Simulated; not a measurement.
Computed results, one entry a study.

## Current across vacuum gaps: Rh(111) / 4.0 Å vacuum / Rh(111) and others

The cell holds 24 atoms: 24 Rh. Cell: a = 2.689 Å, b = 2.689 Å, c = 66.306 Å, α = 90.0°, β = 90.0°, γ = 120.0°. It derives from Rh. Regions: left lead, 12 atoms (12 Rh); right lead, 12 atoms (12 Rh). Vacuum lies along c.

* method: plane-wave DFT, PBE, PAW files; density and current solved under bias between two reservoirs (Landauer), atoms on ideal sites; PAW set soft_1 (and 2 further levels or steps)
* program: unnamed code
* settings of one run: cutoff 420 eV, 8×8×1 k-mesh, Fermi-Dirac occupations, smearing width 0.1 eV, left face Rh(111), right face Rh(111), gap 4 A, plane to plane, PAW set soft 1
* cost: 2 runs, 14 min in all on 4 threads of Arm Neoverse V1, shared host (the runs of this entry)
* notes: The program’s warnings: xc potential rough in thin density.
* I/V at 0.4 V, gap 4 Å: 0.3593 G0 per cell
* I/V at 0.4 V, gap 5.5 Å: 0.02896 G0 per cell
* decay constant β between the two widest gaps: 1.68 Å⁻¹
* apparent barrier ħ²β²/8m from the widest gaps: 2.68 eV

Between the two widest gaps the current (at 0.4 V) falls by a factor of 5.4 per ångström (β = 1.7 Å⁻¹), an apparent barrier of 2.7 eV. The gaps are counted from plane to plane of nuclei.

[Hosts, paths, dates, database ids (printed as entryN), source tags and the programs' standing remarks are cut or masked in the printed files.]
